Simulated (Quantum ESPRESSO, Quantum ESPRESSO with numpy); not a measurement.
# Carriers in Li3SF (invented, antiperovskite type), part 5 of 5

Wanted: the gap, valleys, effective masses and constant-relaxation-time transport of Li3SF (invented, antiperovskite type).

Quantum ESPRESSO 7.5; DFT PBEsol, scalar-relativistic, plane waves, GBRV ultrasoft pseudopotentials.

So far, gap on the ground-state mesh (eV): step 2 (a first look on a coarse mesh) 2.60; step 3 (relaxing cell and atoms, occupations fixed, SCF threshold …) 3.90. The relaxed cell has a = 4.463 Å (conventional setting).

## Step 7: Effective masses

Central differences along 13 directions give the curvature at each extremum. Two step lengths are used, which the caption names.

File bands.in:

```
&control
  verbosity = 'high'
   calculation = 'bands'
   prefix = 'x'
   outdir = './tmp'
   pseudo_dir = './pseudo'
/
&system
  nbnd = 22
   ibrav = 0
   nat = 5
   ntyp = 3
   ecutwfc = 45.0
   ecutrho = 270.0
   occupations = 'fixed'
/
&electrons
  diago_full_acc = .true.
  diago_thr_init = 1.0d-9
   conv_thr = 1.0d-12
   mixing_beta = 0.7
   electron_maxstep = 100
/
ATOMIC_SPECIES
 F      18.9984  F.upf
 S      32.0600  S.upf
 Li      6.9400  Li.upf
CELL_PARAMETERS angstrom
     4.463079855    0.000000000    0.000000000
     0.000000000    4.463079855    0.000000000
     0.000000000    0.000000000    4.463079855
ATOMIC_POSITIONS crystal
 F      0.000000000   0.000000000   0.000000000
 S      0.500000000   0.500000000   0.500000000
 Li     0.500000000   0.500000000   0.000000000
 Li     0.500000000   0.000000000   0.500000000
 Li     0.000000000   0.500000000   0.500000000
K_POINTS crystal
 159
   0.000000000  0.000000000  0.000000000 1
   0.005682570  0.000000000  0.000000000 1
   0.000000000  0.005682570  0.000000000 1
   0.000000000  0.000000000  0.005682570 1
   0.004018184  0.004018184  0.000000000 1
   0.004018184 -0.004018184  0.000000000 1
   0.004018184  0.000000000  0.004018184 1
   0.004018184  0.000000000 -0.004018184 1
      [... 151 more points cut here ...]
```

The run is started by

```bash
$ OMP_NUM_THREADS=1 mpirun -n 4 pw.x -nk 4 -in bands.in > bands.out
```

The log of the run:

```text
[banner, memory and clock lines left out]
Program PWSCF v.7.5

     Atomic positions and unit cell read from directory:
     ./tmp/x.save/

     Message from routine setup:
     using ibrav=0 with symmetry is DISCOURAGED, use correct ibrav instead

     G-vector sticks info

     bravais-lattice index     =            0
     lattice parameter (alat)  =       8.4340  a.u.
     unit-cell volume          =     599.9300 (a.u.)^3
     number of atoms/cell      =            5
     number of atomic types    =            3
     number of electrons       =        22.00
     number of Kohn-Sham states=           22
     kinetic-energy cutoff     =      45.0000  Ry
     charge density cutoff     =     270.0000  Ry
     Exchange-correlation= SLA  PW   PSX  PSC
                           (   1   4  10   8   0   0   0)

     celldm(1)=   8.433999  celldm(2)=   0.000000  celldm(3)=   0.000000
     celldm(4)=   0.000000  celldm(5)=   0.000000  celldm(6)=   0.000000

     crystal axes: (cart. coord. in units of alat)
               a(1) = (   1.000000   0.000000   0.000000 )
               a(2) = (   0.000000   1.000000   0.000000 )
               a(3) = (   0.000000   0.000000   1.000000 )

     reciprocal axes: (cart. coord. in units 2 pi/alat)
               b(1) = (  1.000000  0.000000  0.000000 )
               b(2) = (  0.000000  1.000000  0.000000 )
               b(3) = (  0.000000  0.000000  1.000000 )

     PseudoPot. # 1 for F  read from file:
     ./pseudo/F.upf
     Pseudo is Ultrasoft, Zval =  7.0
     Using radial grid of  799 points,  4 beta functions with:
                l(1) =   0
                l(2) =   0
                l(3) =   1
                l(4) =   1
     Q(r) pseudized with  8 coefficients,  rinner =    0.950   0.950   0.950

     PseudoPot. # 2 for S  read from file:
     ./pseudo/S.upf
     Pseudo is Ultrasoft + core correction, Zval =  6.0
     Using radial grid of  907 points,  6 beta functions with:
                l(1) =   0
                l(2) =   0
                l(3) =   1
                l(4) =   1
                l(5) =   2
                l(6) =   2
     Q(r) pseudized with  8 coefficients,  rinner =    1.300   1.300   1.300
                                                       1.300   1.300

     PseudoPot. # 3 for Li read from file:
     ./pseudo/Li.upf
     Pseudo is Ultrasoft, Zval =  3.0
     Using radial grid of  751 points,  5 beta functions with:
                l(1) =   0
                l(2) =   0
                l(3) =   0
                l(4) =   1
                l(5) =   1
     Q(r) pseudized with 10 coefficients,  rinner =    1.150   1.150   1.150

     atomic species   valence    mass     pseudopotential
     F                 7.00    18.99840     F ( 1.00)
     S                 6.00    32.06000     S ( 1.00)
     Li                3.00     6.94000     Li( 1.00)

     48 Sym. Ops., with inversion, found

   Cartesian axes

     site n.     atom                  positions (alat units)
         1        F      tau(   1) = (   0.0000000   0.0000000   0.0000000  )
         2        S      tau(   2) = (   0.5000000   0.5000000   0.5000000  )
         3        Li     tau(   3) = (   0.5000000   0.5000000   0.0000000  )
         4        Li     tau(   4) = (   0.5000000   0.0000000   0.5000000  )
         5        Li     tau(   5) = (   0.0000000   0.5000000   0.5000000  )

   Crystallographic axes

     site n.     atom                  positions (cryst. coord.)
         1        F      tau(   1) = (  0.0000000  0.0000000  0.0000000  )
         2        S      tau(   2) = (  0.5000000  0.5000000  0.5000000  )
         3        Li     tau(   3) = (  0.5000000  0.5000000  0.0000000  )
         4        Li     tau(   4) = (  0.5000000  0.0000000  0.5000000  )
         5        Li     tau(   5) = (  0.0000000  0.5000000  0.5000000  )

     number of k points=   159
                       cart. coord. in units 2pi/alat
        k(    1) = (   0.0000000   0.0000000   0.0000000), wk =   0.0125786
        k(    2) = (   0.0056826   0.0000000   0.0000000), wk =   0.0125786
        k(    3) = (   0.0000000   0.0056826   0.0000000), wk =   0.0125786
        k(    4) = (   0.0000000   0.0000000   0.0056826), wk =   0.0125786
        k(    5) = (   0.0040182   0.0040182   0.0000000), wk =   0.0125786
        k(    6) = (   0.0040182  -0.0040182   0.0000000), wk =   0.0125786
        [...]

                       cryst. coord.
        k(    1) = (   0.0000000   0.0000000   0.0000000), wk =   0.0125786
        k(    2) = (   0.0056826   0.0000000   0.0000000), wk =   0.0125786
        k(    3) = (   0.0000000   0.0056826   0.0000000), wk =   0.0125786
        k(    4) = (   0.0000000   0.0000000   0.0056826), wk =   0.0125786
        k(    5) = (   0.0040182   0.0040182   0.0000000), wk =   0.0125786
        k(    6) = (   0.0040182  -0.0040182   0.0000000), wk =   0.0125786
        [...]

     Dense  grid:    45025 G-vectors     FFT dimensions: (  45,  45,  45)

     Smooth grid:    24405 G-vectors     FFT dimensions: (  40,  40,  40)

     Dynamical RAM for                 wfc:       1.03 MB

     Dynamical RAM for     wfc (w. buffer):       1.03 MB

     Dynamical RAM for           str. fact:       2.06 MB

     Dynamical RAM for           local pot:       0.00 MB

     Dynamical RAM for          nlocal pot:       2.47 MB

     Dynamical RAM for                qrad:       3.96 MB

     Dynamical RAM for          rho,v,vnew:       4.15 MB

     Dynamical RAM for           G-vectors:       2.76 MB

     Dynamical RAM for          h,s,v(r/c):       0.09 MB

     Dynamical RAM for          <psi|beta>:       0.02 MB

     Dynamical RAM for                 psi:       2.05 MB

     Dynamical RAM for                hpsi:       2.05 MB

     Dynamical RAM for                spsi:       2.05 MB

     Dynamical RAM for      wfcinit/wfcrot:       2.06 MB

     Dynamical RAM for           addusdens:      32.98 MB

     The potential is recalculated from file :
     ./tmp/x.save/charge-density

     Starting wfcs are   23 randomized atomic wfcs

     Band Structure Calculation
     Davidson diagonalization with overlap

     Computing kpt #:     1  of    40 on this pool

     Computing kpt #:     2  of    40 on this pool

     Computing kpt #:     3  of    40 on this pool

     Computing kpt #:     4  of    40 on this pool

     Computing kpt #:     5  of    40 on this pool

     Computing kpt #:     6  of    40 on this pool

     Computing kpt #:     7  of    40 on this pool

     Computing kpt #:     8  of    40 on this pool

     Computing kpt #:     9  of    40 on this pool

     Computing kpt #:    10  of    40 on this pool

     Computing kpt #:    11  of    40 on this pool

     Computing kpt #:    12  of    40 on this pool

     Computing kpt #:    13  of    40 on this pool

     Computing kpt #:    14  of    40 on this pool

     Computing kpt #:    15  of    40 on this pool

     Computing kpt #:    16  of    40 on this pool

[...]
c_bands:  1 eigenvalues not converged

[...]
Computing kpt #:    33  of    40 on this pool

     Computing kpt #:    34  of    40 on this pool

     Computing kpt #:    35  of    40 on this pool

     Computing kpt #:    36  of    40 on this pool

     Computing kpt #:    37  of    40 on this pool

     Computing kpt #:    38  of    40 on this pool

     Computing kpt #:    39  of    40 on this pool

     Computing kpt #:    40  of    40 on this pool

     ethr =  1.00E-09,  avg # of iterations = 59.5

     End of band structure calculation

          k = 0.0000 0.0000 0.0000 (  3071 PWs)   bands (ev):

   -43.8592 -43.8427 -43.8427 -19.1033 -10.7067  -1.8560  -1.8560  -1.8560
    -0.6394  -0.6394  -0.6394   3.4432   7.2851   7.2851   9.6103   9.6103
     9.6103  10.2877  10.2877  10.2877  10.8604  10.8604

          k = 0.0057 0.0000 0.0000 (  3062 PWs)   bands (ev):

   -43.8592 -43.8427 -43.8427 -19.1033 -10.7068  -1.8559  -1.8559  -1.8559
    -0.6395  -0.6394  -0.6394   3.4436   7.2849   7.2852   9.6081   9.6081
     9.6105  10.2852  10.2852  10.2878  10.8596  10.8657

          k = 0.0000 0.0057 0.0000 (  3062 PWs)   bands (ev):

   -43.8592 -43.8427 -43.8427 -19.1033 -10.7068  -1.8559  -1.8559  -1.8559
    -0.6395  -0.6394  -0.6394   3.4436   7.2849   7.2852   9.6081   9.6081
     9.6105  10.2852  10.2852  10.2878  10.8596  10.8657

          k = 0.0000 0.0000 0.0057 (  3062 PWs)   bands (ev):

   -43.8592 -43.8427 -43.8427 -19.1033 -10.7068  -1.8559  -1.8559  -1.8559
    -0.6395  -0.6394  -0.6394   3.4436   7.2849   7.2852   9.6081   9.6081
     9.6105  10.2852  10.2852  10.2878  10.8596  10.8657

     [... levels at further points cut ...]
          k = 0.0328-0.5328-0.5328 (  3064 PWs)   bands (ev):

   -43.8489 -43.8479 -43.8473 -19.0959 -10.8147  -1.9610  -1.9557  -1.3840
    -0.8276  -0.4739  -0.4608   3.7292   6.9371   6.9540   7.4378   7.6488
     7.8253   9.3485  10.3849  12.8871  12.9026  13.5803

     XML data file, pseudopotentials, collected wavefunctions
```

Run time: 32 s. Hardware: 4 MPI ranks of Intel Xeon Platinum 8559C (Emerald Rapids), shared host; peak memory 0.09 GiB; 2.1 min of CPU time.

This step gave:

| Item | Value |
| --- | --- |
| gap | 3.898 eV |
| least direct gap at the extrema | 4.082 eV |

Principal masses from central differences at 0.008 and 0.03 1/Å; none where several bands meet, where no mass tensor could be fitted or where the gap at the point is too small for a parabola; 0.04 and 0.08 1/Å away from Γ, extrapolated to zero step, since the plane-wave count jumps with k. Band extrema:

| band | point | k1 | k2 | k3 | valleys in the zone | degeneracy | E - E_VBM (eV) | direct gap there (eV) | m1 (m_e) | m2 (m_e) | m3 (m_e) | DOS mass of one valley (m_e) | conductivity mass (m_e) | non-parabolicity (1/eV) |
| --- | --- | --- | --- | --- | --- | --- | --- | --- | --- | --- | --- | --- | --- | --- |
| conduction | Γ | 0 | 0 | 0 | 1 | 1 | 3.898 | 4.082 | 0.514 | 0.514 | 0.514 | 0.514 | 0.514 | - |
| conduction | M | 0 | -0.5 | -0.5 | 3 | 1 | 4.141 | 4.141 | 0.485 | 0.485 | 0.8 | 0.573 | 0.559 | - |
| valence | M | 0 | -0.5 | -0.5 | 3 | 2 | 0 | 4.141 | - | - | - | - | - | - |

Cartesian directions of the cell. Directional masses, by row:

| band | point | branch from the edge | offset from the edge (eV) | m along 100 (m_e) | m along 010 (m_e) | m along 001 (m_e) | m along 110 (m_e) | m along 101 (m_e) | m along 011 (m_e) | m along 111 (m_e) |
| --- | --- | --- | --- | --- | --- | --- | --- | --- | --- | --- |
| conduction | Γ | 1 | 0 | 0.515 | 0.515 | 0.515 | 0.514 | 0.514 | 0.514 | 0.514 |
| conduction | M | 1 | 0 | 0.8 | 0.485 | 0.485 | 0.604 | 0.604 | 0.485 | 0.559 |
| valence | M | 1 | 0 | 2.3 | 1.76 | 1.76 | 1.99 | 1.99 | 5.78 | 3.84 |
| valence | M | 2 | 0 | 2.3 | 1.61 | 1.61 | 1.89 | 1.89 | 0.983 | 1.21 |

Band alignment, in eV, zero at the valence-band maximum:

|  | energy (eV) |
| --- | --- |
| conduction Γ | 3.90 |
| conduction M | 4.14 |
| valence M | 0.00 |
| valence M | 0.00 |

The refined gap is 3.898 eV, within a few meV of the value on the ground-state mesh.

## Step 8: Transport from the interpolated bands

Boltzmann transport with one relaxation time: doping only moves the chemical potential, and τ drops out of the Seebeck and Hall coefficients.

This step: DFT PBEsol, scalar-relativistic, plane waves, GBRV ultrasoft pseudopotentials (Quantum ESPRESSO with numpy post-processing).

This step gave:

```
hole density-of-states mass at 300 K     : 8.66 m_e, all valleys
electron density-of-states mass at 300 K : 0.526 m_e, all valleys; rough where light
gap used                                 : 3.898 eV
```

Rigid bands, constant relaxation time; rows that the mesh does not resolve are left out; x, y and z agree. Transport, by row, the first 40 of 48 rows:

| T (K) | doping (cm^-3, + holes) | mu - E_VBM (eV) | S x (uV/K) | sigma/tau x (1/(Ω m s)) | kappa_e/tau x (W/(m K s)) | S² sigma/tau x (W/(m K² s)) | R_H, B along z (cm³/C) | Lorenz number (1e-8 V²/K²) | conductivity mass (m_e) | minority/majority carriers | mean S with tau ~ 1/DOS (uV/K) |
| --- | --- | --- | --- | --- | --- | --- | --- | --- | --- | --- | --- |
| 300 | -1.00e21 | 4.316 | -41.7 | 4.57e19 | 3.26e14 | 7.93e10 | -0.00615 | 2.38 | 0.617 | 2.00e-73 | -20.2 |
| 300 | -3.00e20 | 4.162 | -64.3 | 1.46e19 | 1.15e14 | 6.04e10 | -0.0207 | 2.62 | 0.579 | 2.50e-70 | 8.9 |
| 300 | -1.00e20 | 4.04 | -74.4 | 5.12e18 | 3.67e13 | 2.83e10 | -0.0624 | 2.39 | 0.551 | 8.60e-68 | -40.6 |
| 300 | -3.00e19 | 3.954 | -138.5 | 1.58e18 | 9.84e12 | 3.02e10 | -0.208 | 2.08 | 0.537 | 7.90e-66 | -101.3 |
| 300 | -1.00e19 | 3.908 | -218.6 | 5.30e17 | 3.10e12 | 2.53e10 | -0.625 | 1.95 | 0.532 | 1.40e-64 | -175.9 |
| 300 | -3.00e18 | 3.87 | -316.8 | 1.60e17 | 9.04e11 | 1.60e10 | -2.08 | 1.89 | 0.53 | 2.00e-63 | -271.5 |
| 300 | -1.00e18 | 3.84 | -409.8 | 5.32e16 | 2.99e11 | 8.94e9 | -6.24 | 1.87 | 0.529 | 2.00e-62 | -363.6 |
| 300 | -1.00e17 | 3.78 | -607.5 | 5.32e15 | 2.98e10 | 1.97e9 | -62.4 | 1.86 | 0.529 | 2.00e-60 | -560.9 |
| 300 | 1.00e17 | 0.2265 | 970.3 | 1.22e15 | 6.16e9 | 1.15e9 | 49.3 | 1.68 | 2.31 | 2.00e-60 | 909.3 |
| 300 | 1.00e18 | 0.167 | 771.9 | 1.22e16 | 6.16e10 | 7.27e9 | 4.93 | 1.68 | 2.31 | 2.00e-62 | 710.9 |
| 300 | 3.00e18 | 0.1386 | 677.3 | 3.66e16 | 1.85e11 | 1.68e10 | 1.64 | 1.68 | 2.31 | 2.30e-63 | 616.3 |
| 300 | 1.00e19 | 0.1074 | 573.6 | 1.22e17 | 6.16e11 | 4.01e10 | 0.493 | 1.68 | 2.31 | 2.00e-64 | 512.7 |
| 300 | 3.00e19 | 0.0787 | 479.2 | 3.66e17 | 1.85e12 | 8.39e10 | 0.164 | 1.68 | 2.31 | 2.20e-65 | 418.4 |
| 300 | 1.00e20 | 0.0468 | 376.3 | 1.21e18 | 6.16e12 | 1.72e11 | 0.0492 | 1.69 | 2.32 | 1.90e-66 | 316 |
| 300 | 3.00e20 | 0.016 | 284.1 | 3.60e18 | 1.85e13 | 2.90e11 | 0.0163 | 1.71 | 2.35 | 2.00e-67 | 224.7 |
| 300 | 1.00e21 | -0.0228 | 188.5 | 1.15e19 | 6.16e13 | 4.08e11 | 0.0048 | 1.79 | 2.46 | 1.30e-68 | 129.8 |
| 600 | -1.00e21 | 4.305 | -79.2 | 4.51e19 | 6.21e14 | 2.82e11 | -0.00616 | 2.3 | 0.625 | 1.60e-36 | -32.4 |
| 600 | -3.00e20 | 4.137 | -120 | 1.44e19 | 2.26e14 | 2.08e11 | -0.0207 | 2.61 | 0.586 | 1.40e-34 | -22.6 |
| 600 | -1.00e20 | 4.016 | -157.1 | 5.01e18 | 7.95e13 | 1.24e11 | -0.0624 | 2.65 | 0.562 | 4.30e-33 | -78.4 |
| 600 | -3.00e19 | 3.918 | -233 | 1.54e18 | 2.24e13 | 8.34e10 | -0.208 | 2.43 | 0.55 | 9.60e-32 | -164.9 |
| 600 | -1.00e19 | 3.85 | -319.3 | 5.15e17 | 7.23e12 | 5.25e10 | -0.625 | 2.34 | 0.547 | 1.10e-30 | -252.9 |
| 600 | -3.00e18 | 3.783 | -420.1 | 1.55e17 | 2.14e12 | 2.74e10 | -2.08 | 2.3 | 0.545 | 1.30e-29 | -354.1 |
| 600 | -1.00e18 | 3.725 | -514 | 5.17e16 | 7.11e11 | 1.37e10 | -6.25 | 2.29 | 0.545 | 1.20e-28 | -448 |
| 600 | -1.00e17 | 3.606 | -712 | 5.17e15 | 7.10e10 | 2.62e9 | -62.5 | 2.29 | 0.545 | 1.20e-26 | -646 |
| 600 | 1.00e17 | 0.5204 | 1062 | 8.73e14 | 6.72e9 | 9.84e8 | 43.6 | 1.28 | 3.23 | 1.20e-26 | 1001 |
| 600 | 1.00e18 | 0.4014 | 863.6 | 8.73e15 | 6.72e10 | 6.51e9 | 4.36 | 1.28 | 3.23 | 1.20e-28 | 802.8 |
| 600 | 3.00e18 | 0.3446 | 768.9 | 2.62e16 | 2.01e11 | 1.55e10 | 1.45 | 1.28 | 3.23 | 1.40e-29 | 708.2 |
| 600 | 1.00e19 | 0.2823 | 665.2 | 8.72e16 | 6.71e11 | 3.86e10 | 0.436 | 1.28 | 3.23 | 1.20e-30 | 604.5 |
| 600 | 3.00e19 | 0.2254 | 570.6 | 2.62e17 | 2.01e12 | 8.51e10 | 0.145 | 1.28 | 3.23 | 1.30e-31 | 509.9 |
| 600 | 1.00e20 | 0.1627 | 467.1 | 8.69e17 | 6.69e12 | 1.90e11 | 0.0434 | 1.28 | 3.24 | 1.20e-32 | 406.5 |
| 600 | 3.00e20 | 0.1047 | 373.3 | 2.58e18 | 2.00e13 | 3.60e11 | 0.0143 | 1.29 | 3.27 | 1.30e-33 | 312.9 |
| 600 | 1.00e21 | 0.0385 | 272.2 | 8.34e18 | 6.50e13 | 6.18e11 | 0.00414 | 1.3 | 3.38 | 1.10e-34 | 212.7 |
| 900 | -1.00e21 | 4.287 | -111.1 | 4.42e19 | 8.78e14 | 5.46e11 | -0.00617 | 2.21 | 0.638 | 4.90e-24 | -43.2 |
| 900 | -3.00e20 | 4.103 | -168.6 | 1.41e19 | 3.14e14 | 4.01e11 | -0.0207 | 2.48 | 0.6 | 1.70e-22 | -59.2 |
| 900 | -1.00e20 | 3.972 | -228.2 | 4.86e18 | 1.15e14 | 2.53e11 | -0.0623 | 2.63 | 0.58 | 2.80e-21 | -122.1 |
| 900 | -3.00e19 | 3.856 | -314 | 1.48e18 | 3.51e13 | 1.46e11 | -0.208 | 2.63 | 0.571 | 4.20e-20 | -213.9 |
| 900 | -1.00e19 | 3.763 | -402.9 | 4.96e17 | 1.17e13 | 8.06e10 | -0.624 | 2.62 | 0.568 | 4.10e-19 | -304.8 |
| 900 | -3.00e18 | 3.667 | -504.6 | 1.49e17 | 3.50e12 | 3.80e10 | -2.08 | 2.61 | 0.566 | 4.80e-18 | -407.2 |
| 900 | -1.00e18 | 3.581 | -598.7 | 4.98e16 | 1.17e12 | 1.78e10 | -6.24 | 2.61 | 0.566 | 4.30e-17 | -501.4 |
| 900 | -1.00e17 | 3.402 | -796.8 | 4.98e15 | 1.17e11 | 3.16e9 | -62.4 | 2.61 | 0.566 | 4.30e-15 | -699.7 |

Mean of the diagonal. Table of Seebeck coefficient by p-type doping:

| p-type doping (cm^-3) | 300 K (μV/K) | 600 K (μV/K) | 900 K (μV/K) |
| --- | --- | --- | --- |
| 1.0e17 | 970 | 1062 | 1102 |
| 1.0e18 | 772 | 864 | 904 |
| 3.0e18 | 677 | 769 | 809 |
| 1.0e19 | 574 | 665 | 706 |
| 3.0e19 | 479 | 571 | 611 |
| 1.0e20 | 376 | 467 | 507 |
| 3.0e20 | 284 | 373 | 413 |
| 1.0e21 | 188 | 272 | 310 |

The density of states has structure finer than the step of the table below, so its rows give means over 0.2 eV, whole bins alone (the curve runs from -1.5 to 5.38 eV). Peaks (eV: height): -1.38: 22.3, -0.42: 14.8, -0.18: 19.0, 5.06: 3.27.

Table of density of states by energy, zero at the valence-band maximum; means over each step:

| energy (eV) | density of states (states/eV/cell) |
| --- | --- |
| -1.4 | 13.5 |
| -1.2 | 9.16 |
| -1.0 | 6.12 |
| -0.8 | 0.920 |
| -0.6 | 2.61 |
| -0.4 | 12.2 |
| -0.2 | 13.3 |
| 0.0 | 1.88 |
| 0.2 | 0 |
| 0.4 | 0 |
| 0.6 | 0 |
| 0.8 | 0 |
| 1.0 | 0 |
| 1.2 | 0 |
| 1.4 | 0 |
| 1.6 | 0 |
| 1.8 | 0 |
| 2.0 | 0 |
| 2.2 | 0 |
| 2.4 | 0 |
| 2.6 | 0 |
| 2.8 | 0 |
| 3.0 | 0 |
| 3.2 | 0 |
| 3.4 | 0 |
| 3.6 | 0 |
| 3.8 | 0.00130 |
| 4.0 | 0.0719 |
| 4.2 | 0.322 |
| 4.4 | 0.679 |
| 4.6 | 1.01 |
| 4.8 | 1.44 |
| 5.0 | 2.48 |
| 5.2 | 2.51 |

Settings: bands on 12×12×12 points, 599 star functions (5 a point), sums on 77×77×77; no shift of the gap.

The thermal density-of-states mass of electrons, 0.53 mₑ, agrees with 0.51 mₑ from the curvature and the valley count.

## Step 9: Outcome

```yaml
gap: 3.898 eV, indirect
valence_band_maximum: M
conduction_band_minimum: Γ
electron_masses_m: 0.514, 0.514, 0.514
hole_valleys: 3
hole_masses_along_100_from_the_top_branch_down_m: 2.3, 2.3
hole_masses_along_111_from_the_top_branch_down_m: 3.84, 1.21
seebeck_coefficient_at_300_k_n_type_1e19_cm_minus3_x_y_z: -219, -219, -219 µV/K
seebeck_coefficient_at_300_k_p_type_1e19_cm_minus3_x_y_z: 574, 574, 574 µV/K
```

What this shows: Li3SF (invented, antiperovskite type) has an indirect gap of 3.90 eV at this level, from M to Γ, with conductivity masses of 0.51 mₑ (from the curvature) for electrons and 2.3 mₑ (thermal average) for holes. The conduction valley is nearly isotropic. A second conduction valley lies only 0.243 eV higher and fills at high doping or temperature. The valence top is 2-fold degenerate, so holes have several branches whose masses depend on direction. At 1e20 cm⁻³ and 300 K the power factor over τ is larger for holes, by a factor of 6.1; equal relaxation times are assumed, which favours heavy bands. Between 1e17 and 1e18 cm⁻³ the Seebeck coefficient of holes falls by 198 µV/K, the (k/e) ln 10 = 198 µV/K a decade of a non-degenerate gas. Holes in wide-gap halides tend to trap themselves and hop, and such crystals are hard to dope, so the p-type rows are formal. Semilocal functionals usually give gaps that are too small, and light masses that are too light along with them. The structure was built on a prototype and is not known to exist; its stability against other structures was not tested. A zone-centre mode is imaginary: this structure is unstable and would distort.

[Launcher and loader lines and one remark on files are left out of these logs.]

[Logs are printed without paths, hosts, clocks, repeated set-up lines and the standing remarks that a program may print on its own settings, such as how far it seeks lower states.]

[Hosts, paths, dates, database ids (printed as entryN), source tags and the programs' standing remarks are cut or masked in the printed files.]
